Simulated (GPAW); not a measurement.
# An In chain with a P atom bridging one bond: relaxation, then transmission at several levels, part 2 of 3

Aim: the conductance of an In chain with a P atom bridging one bond after relaxation, and whether geometry, basis or functional moves it most.

GPAW 26.7.0; GPAW LCAO, PAW setups; relaxation of the junction within the symmetry of its start, lead ends held (the session's first sound run).

So far, transmission at the Fermi level (one spin): step 3 (GPAW, dzp) 0.599.

**4. GPAW, szp: basis = "szp(dzp)"**

Level of this step: GPAW LCAO, PAW setups; Landauer transmission from Green's functions with principal layers (ASE), zero bias (GPAW).

The second zeta is dropped, the polarisation orbitals stay.

Input file run.py:

```python
import json
import numpy as np
from ase import Atoms
from ase.transport.calculators import TransportCalculator
from gpaw import GPAW, FermiDirac
from gpaw.lcao.tools import get_lcao_hamiltonian
from scipy.linalg import eigh

# The junction with lead layers at both ends, along the third cell vector
device = Atoms(
    ['In', 'In', 'In', 'In', 'In', 'In', 'P', 'In', 'In', 'In', 'In', 'In', 'In'],
    positions=[
        [4.50000, 4.50000, 1.47500],
        [4.50000, 4.50000, 4.42500],
        [4.50000, 4.50000, 7.37500],
        [4.50000, 4.50000, 10.32500],
        [4.50000, 4.50000, 13.27500],
        [4.49881, 4.50000, 16.18708],
        [6.36215, 4.50000, 17.80000],
        [4.49881, 4.50000, 19.41292],
        [4.50000, 4.50000, 22.32500],
        [4.50000, 4.50000, 25.27500],
        [4.50000, 4.50000, 28.22500],
        [4.50000, 4.50000, 31.17500],
        [4.50000, 4.50000, 34.12500]],
    cell=[[9.0, 0.0, 0.0], [0.0, 9.0, 0.0], [0.0, 0.0, 35.6]],
    pbc=True)

# One principal layer of the lead: the first 3 atoms of the device
lead = Atoms(
    ['In', 'In', 'In'],
    positions=[
        [4.50000, 4.50000, 1.47500],
        [4.50000, 4.50000, 4.42500],
        [4.50000, 4.50000, 7.37500]],
    cell=[[9.0, 0.0, 0.0], [0.0, 9.0, 0.0], [0.0, 0.0, 8.85]],
    pbc=True)

settings = dict(mode='lcao', basis='szp(dzp)', xc='PBE', h=0.2,
                occupations=FermiDirac(0.1), maxiter=250,
                mixer=dict(beta=0.1, nmaxold=8, weight=100.0),
                convergence=dict(density=0.0001))
energies = np.arange(-2, 2 + 1e-9, 0.025)
eta = 0.0001
n1, n2 = 1, 1
# k and -k transmit alike, so half of the mesh across the current serves
mesh = [(i, j) for i in range(n1) for j in range(n2) if (i, j) <= (-i % n1, -j % n2)]
weights = np.array([1 if (i, j) == (-i % n1, -j % n2) else 2 for i, j in mesh]) / (n1 * n2)

# [... helper functions left out ...]
fermi_lead = ground_state(lead, (1, 1, 13), 'lead.txt')
fermi_device = ground_state(device, (1, 1, 2), 'device.txt')
# [... loop over the mesh left out, but for ...]
        # Shift the lead onto the potential of the device's first layer
        shift = ((H[:, 0, 0] - H0[:, 0, 0]) / S0[0, 0]).real.mean()
# [...]
kT = 8.617333e-5 * 300
bias = [0.1, 0.2, 0.5, 1.0, 1.5, 2.0]
# [... integrals and printing left out ...]
```

The run is started by

```bash
> OMP_NUM_THREADS=1 OPENBLAS_NUM_THREADS=1 python run.py
```

Output:

```text
basis functions: device 177, principal layer 42
Fermi level: lead -2.3506 eV, device -2.3779 eV; lead shifted by 0.0035 eV
largest coupling past the next layer 1.86e-06 eV, largest misfit of the first layer 0.015 eV
  E-E_F (eV)   T (one spin)  channels
    -2.000    2.3318e-09    0.0000
    -1.975    1.5743e-09    0.0000
    -1.950    1.1661e-09    0.0000
    -1.925    9.2519e-10    0.0000
    -1.900    7.7515e-10    0.0000
    -1.875    6.7967e-10    0.0000
    -1.850    6.1996e-10    0.0000
    -1.825    5.8587e-10    0.0000
    -1.800    5.7202e-10    0.0000
    -1.775    5.7595e-10    0.0000
    -1.750    5.9741e-10    0.0000
    -1.725    6.3806e-10    0.0000
    -1.700    7.0180e-10    0.0000
    -1.675    7.9548e-10    0.0000
    -1.650    9.3041e-10    0.0000
    -1.625    1.1251e-09    0.0000
[...]
1.825    1.0644e+00    3.0000
     1.850    1.0626e+00    3.0000
     1.875    1.0567e+00    3.0000
     1.900    1.0538e+00    3.0000
     1.925    1.0504e+00    3.0000
     1.950    1.0469e+00    3.0000
     1.975    1.0433e+00    3.0000
     2.000    1.0396e+00    3.0000
conductance at 300 K: 0.55459 G0 a cell; thermopower -17.49 uV/K
current from the zero-bias T(E) at 0.1 V: 4.2621 uA
current from the zero-bias T(E) at 0.2 V: 8.3125 uA
current from the zero-bias T(E) at 0.5 V: 18.193 uA
current from the zero-bias T(E) at 1.0 V: 34.51 uA
current from the zero-bias T(E) at 1.5 V: 52.59 uA
current from the zero-bias T(E) at 2.0 V: 72.631 uA
```

Elapsed: 51 s, on 1 thread of Arm Neoverse V1, shared host; peak memory 1.2 GiB.

This step gave:

| Item | Value |
| --- | --- |
| conductance | 0.5546 G₀ |
| largest coupling past the next principal layer | 1.86e-6 eV |
| largest misfit of the first principal layer | 0.01471 eV |
| shift that aligns the lead | 0.003482 eV |
| basis functions of the junction | 177 |
| basis functions of a principal layer | 42 |
| transmission at the Fermi level (one spin) | 0.5671 |

One spin. Table of transmission, zone mean by energy, zero at the Fermi level:

```
energy (eV)  transmission, zone mean
     -2.000                   2.3e-9
     -1.900                  7.8e-10
     -1.800                  5.7e-10
     -1.700                  7.0e-10
     -1.600                   1.4e-9
     -1.500                   5.6e-9
     -1.400                   9.7e-8
     -1.300                   2.1e-6
     -1.200                    0.365
     -1.100                    0.150
     -1.000                   0.0532
     -0.900                   0.0116
     -0.800                   1.9e-5
     -0.700                  0.00714
     -0.600                   0.0259
     -0.500                   0.0505
     -0.400                   0.0750
     -0.300                   0.0911
     -0.200                   0.0775
     -0.100                    0.384
      0.000                    0.567
      0.100                    0.646
      0.200                    0.680
      0.300                    0.717
      0.400                    0.776
      0.500                    0.838
      0.600                    0.899
      0.700                    0.953
      0.800                    0.996
      0.900                     1.03
      1.000                     1.05
      1.100                     1.07
      1.200                     1.08
      1.300                     1.09
      1.400                     1.09
      1.500                     1.09
      1.600                     1.09
      1.700                     1.08
      1.800                     1.07
      1.900                     1.05
      2.000                     1.04
```

Crossings of the lead's bands, unfolded to its shortest repeat. Table of open channels, zone mean by energy, zero at the Fermi level:

```
energy (eV)  open channels, zone mean
     -1.300                         0
     -1.200                         1
     -1.100                         1
     -1.000                         1
     -0.900                         1
     -0.800                         1
     -0.700                         1
     -0.600                         1
     -0.500                         1
     -0.400                         1
     -0.300                         1
     -0.200                         1
     -0.100                         3
      0.000                         3
      0.100                         3
      0.200                         3
      0.300                         3
      0.400                         3
      0.500                         3
      0.600                         3
      0.700                         3
      0.800                         3
      0.900                         3
      1.000                         3
      1.100                         3
      1.200                         3
      1.300                         3
      1.400                         3
      1.500                         3
      1.600                         3
      1.700                         3
      1.800                         3
      1.900                         3
      2.000                         3
```

Not self-consistent under bias; the bias window is split evenly. Current through one cell, from the zero-bias transmission against bias:

```
bias (V)  current through one cell, from the zero-bias transmission (μA)
   0.100                                                            4.26
   0.200                                                            8.31
   0.500                                                            18.2
   1.000                                                            34.5
   1.500                                                            52.6
   2.000                                                            72.6
```

Transmission of the three most open eigenchannels against energy, zero at the Fermi level:

```
energy (eV)  channel 1  channel 2  channel 3
     -1.300     2.1e-6          0          0
     -1.200      0.365          0          0
     -1.100      0.150          0          0
     -1.000     0.0532          0          0
     -0.900     0.0116          0          0
     -0.800     1.9e-5          0          0
     -0.700    0.00714          0          0
     -0.600     0.0259          0          0
     -0.500     0.0505          0          0
     -0.400     0.0750          0          0
     -0.300     0.0911          0          0
     -0.200     0.0775     1.0e-9    3.4e-10
     -0.100      0.265     0.0923     0.0265
      0.000      0.409      0.149    0.00897
      0.100      0.480      0.164    0.00129
      0.200      0.523      0.157     2.1e-4
      0.300      0.569      0.145    0.00320
      0.400      0.627      0.141    0.00801
      0.500      0.686      0.139     0.0131
      0.600      0.741      0.140     0.0180
      0.700      0.788      0.143     0.0223
      0.800      0.825      0.145     0.0262
      0.900      0.854      0.145     0.0296
      1.000      0.877      0.144     0.0325
      1.100      0.895      0.141     0.0349
      1.200      0.909      0.137     0.0368
      1.300      0.921      0.130     0.0381
      1.400      0.931      0.122     0.0389
      1.500      0.939      0.112     0.0393
      1.600      0.946      0.100     0.0393
      1.700      0.952     0.0866     0.0389
      1.800      0.957     0.0716     0.0382
      1.900      0.962     0.0546     0.0374
      2.000      0.966     0.0374     0.0362
```

The conductance, 0.555 G₀, lies 5.3 % below that of the dzp run.

**5. Minimal basis**

One function for each valence shell of the setup, as for a first survey of a large system.

Edit run.py of step 4 so:

```diff
@@ -38,3 +38,3 @@
 
-settings = dict(mode='lcao', basis='szp(dzp)', xc='PBE', h=0.2,
+settings = dict(mode='lcao', basis='sz(dzp)', xc='PBE', h=0.2,
                 occupations=FermiDirac(0.1), maxiter=250,
```

Output:

```text
basis functions: device 112, principal layer 27
Fermi level: lead -2.2681 eV, device -2.3062 eV; lead shifted by -0.0046 eV
largest coupling past the next layer 1.93e-06 eV, largest misfit of the first layer 0.021 eV
  E-E_F (eV)   T (one spin)  channels
    -2.000    7.0790e-02    1.0000
    -1.975    5.9894e-02    1.0000
    -1.950    4.8690e-02    1.0000
[...]
1.975    1.0282e+00    3.0000
     2.000    1.0246e+00    3.0000
conductance at 300 K: 0.58708 G0 a cell; thermopower -14.18 uV/K
current from the zero-bias T(E) at 0.1 V: 4.5097 uA
current from the zero-bias T(E) at 0.2 V: 8.7862 uA
current from the zero-bias T(E) at 0.5 V: 19.238 uA
current from the zero-bias T(E) at 1.0 V: 35.977 uA
current from the zero-bias T(E) at 1.5 V: 54.271 uA
current from the zero-bias T(E) at 2.0 V: 74.158 uA
```

Elapsed: 34 s, on 1 thread; peak memory 1.1 GiB.

This step gave:

```yaml
conductance: 0.5871 G₀
largest_coupling_past_the_next_principal_layer: 1.93e-6 eV
largest_misfit_of_the_first_principal_layer: 0.02097 eV
shift_that_aligns_the_lead: -0.004578 eV
basis_functions_of_the_junction: 112
basis_functions_of_a_principal_layer: 27
transmission_at_the_fermi_level_one_spin: 0.6008
```

The conductance, 0.587 G₀, lies 0.3 % above that of the dzp run.

**6. LDA in the dzp basis: xc = "LDA"**

Back in the dzp basis, the functional changes from PBE to LDA, to set the spread between functionals beside that between bases.

Edit run.py of step 5 so:

```diff
@@ -38,3 +38,3 @@
 
-settings = dict(mode='lcao', basis='sz(dzp)', xc='PBE', h=0.2,
+settings = dict(mode='lcao', basis='dzp', xc='LDA', h=0.2,
                 occupations=FermiDirac(0.1), maxiter=250,
```

Output:

```text
basis functions: device 289, principal layer 69
Fermi level: lead -2.4627 eV, device -2.4927 eV; lead shifted by 0.0060 eV
largest coupling past the next layer 1.90e-06 eV, largest misfit of the first layer 0.014 eV
  E-E_F (eV)   T (one spin)  channels
    -2.000    2.8728e-09    0.0000
    -1.975    1.9463e-09    0.0000
    -1.950    1.4483e-09    0.0000
[...]
1.975    1.0215e+00    1.0000
     2.000    1.0188e+00    3.0000
conductance at 300 K: 0.61107 G0 a cell; thermopower -17.48 uV/K
current from the zero-bias T(E) at 0.1 V: 4.6966 uA
current from the zero-bias T(E) at 0.2 V: 9.1586 uA
current from the zero-bias T(E) at 0.5 V: 19.626 uA
current from the zero-bias T(E) at 1.0 V: 36.205 uA
current from the zero-bias T(E) at 1.5 V: 54.603 uA
current from the zero-bias T(E) at 2.0 V: 75.741 uA
```

It took 56 s on 1 thread; peak memory 1.2 GiB.

Numbers from this step:

```
conductance                                    : 0.6111 G₀
largest coupling past the next principal layer : 1.90e-6 eV
largest misfit of the first principal layer    : 0.01426 eV
shift that aligns the lead                     : 0.006020 eV
basis functions of the junction                : 289
basis functions of a principal layer           : 69
transmission at the Fermi level (one spin)     : 0.6248
```

The conductance, 0.611 G₀, lies 4.4 % above that of the dzp run.

**7. The structure as built: geometry = "as built"**

The dzp basis with PBE on the structure as first built shows what the relaxation was worth.

Edit run.py of step 6 so:

```diff
@@ -17,5 +17,5 @@
         [4.50000, 4.50000, 13.27500],
-        [4.49881, 4.50000, 16.18708],
-        [6.36215, 4.50000, 17.80000],
-        [4.49881, 4.50000, 19.41292],
+        [4.50000, 4.50000, 16.22500],
+        [6.38723, 4.50000, 17.80000],
+        [4.50000, 4.50000, 19.37500],
         [4.50000, 4.50000, 22.32500],
@@ -38,3 +38,3 @@
 
-settings = dict(mode='lcao', basis='dzp', xc='LDA', h=0.2,
+settings = dict(mode='lcao', basis='dzp', xc='PBE', h=0.2,
                 occupations=FermiDirac(0.1), maxiter=250,
```

Output:

```text
basis functions: device 289, principal layer 69
Fermi level: lead -2.2014 eV, device -2.2347 eV; lead shifted by 0.0017 eV
largest coupling past the next layer 1.88e-06 eV, largest misfit of the first layer 0.016 eV
  E-E_F (eV)   T (one spin)  channels
    -2.000    3.0312e-02    1.0000
    -1.975    7.4552e-03    1.0000
    -1.950    5.6103e-08    0.0000
[...]
1.975    1.0299e+00    3.0000
     2.000    1.0287e+00    3.0000
conductance at 300 K: 0.58935 G0 a cell; thermopower -16.83 uV/K
current from the zero-bias T(E) at 0.1 V: 4.5311 uA
current from the zero-bias T(E) at 0.2 V: 8.8426 uA
current from the zero-bias T(E) at 0.5 V: 18.987 uA
current from the zero-bias T(E) at 1.0 V: 35.469 uA
current from the zero-bias T(E) at 1.5 V: 54.412 uA
current from the zero-bias T(E) at 2.0 V: 76.693 uA
```

Run time: 66 s. Hardware: 1 thread; peak memory 1.2 GiB.

This step gave:

| Property | Result |
| --- | --- |
| conductance | 0.5894 G₀ |
| largest coupling past the next principal layer | 1.88e-6 eV |
| largest misfit of the first principal layer | 0.01629 eV |
| shift that aligns the lead | 0.001727 eV |
| transmission at the Fermi level (one spin) | 0.6017 |

One spin. Transmission, zone mean against energy, zero at the Fermi level:

```
energy (eV)  transmission, zone mean
     -2.000                   0.0303
     -1.900                   7.3e-9
     -1.800                   2.1e-9
     -1.700                   1.8e-9
     -1.600                   3.0e-9
     -1.500                   1.1e-8
     -1.400                   2.4e-7
     -1.300                   4.1e-6
     -1.250                    0.970
     -1.200                    0.815
     -1.100                    0.423
     -1.000                    0.220
     -0.900                    0.104
     -0.800                   0.0393
     -0.700                  0.00830
     -0.600                   2.0e-7
     -0.500                  0.00510
     -0.400                   0.0141
     -0.300                   0.0160
     -0.200                   6.6e-4
     -0.100                    0.416
      0.000                    0.602
      0.100                    0.684
      0.200                    0.737
      0.300                    0.793
      0.400                    0.858
      0.500                    0.915
      0.600                    0.965
      0.700                     1.00
      0.800                     1.03
      0.900                     1.06
      1.000                     1.07
      1.100                     1.08
      1.200                     1.09
      1.275                     1.09
      1.300                     1.09
      1.400                     1.08
      1.500                     1.08
      1.600                     1.07
      1.700                     1.06
      1.800                     1.05
      1.900                     1.04
      2.000                     1.03
```

The conductance, 0.589 G₀, lies 0.7 % above that of the dzp run.

**8. Cost and result by level**

Times are for 1 thread of Arm Neoverse V1, shared host. The series side by side:

```
no.      run  conductance (G₀)  time  memory (GiB)
  1      dzp            0.5853  67 s           1.2
  2      szp            0.5546  51 s           1.2
  3       sz            0.5871  34 s           1.1
  4  dzp LDA            0.6111  56 s           1.2
  5  asbuilt            0.5894  66 s           1.2
```

**9. The levels side by side**

The curves are compared point by point over the common energies.

This step: comparison of transmission and cost over codes, levels and geometry (GPAW 26.7.0).

(Continued in part 3 of 3.)

[Logs are printed without paths, hosts, clocks, repeated set-up lines and the standing remarks that a program may print on its own settings, such as how far it seeks lower states.]

[Hosts, paths, dates, database ids (printed as entryN), source tags and the programs' standing remarks are cut or masked in the printed files.]
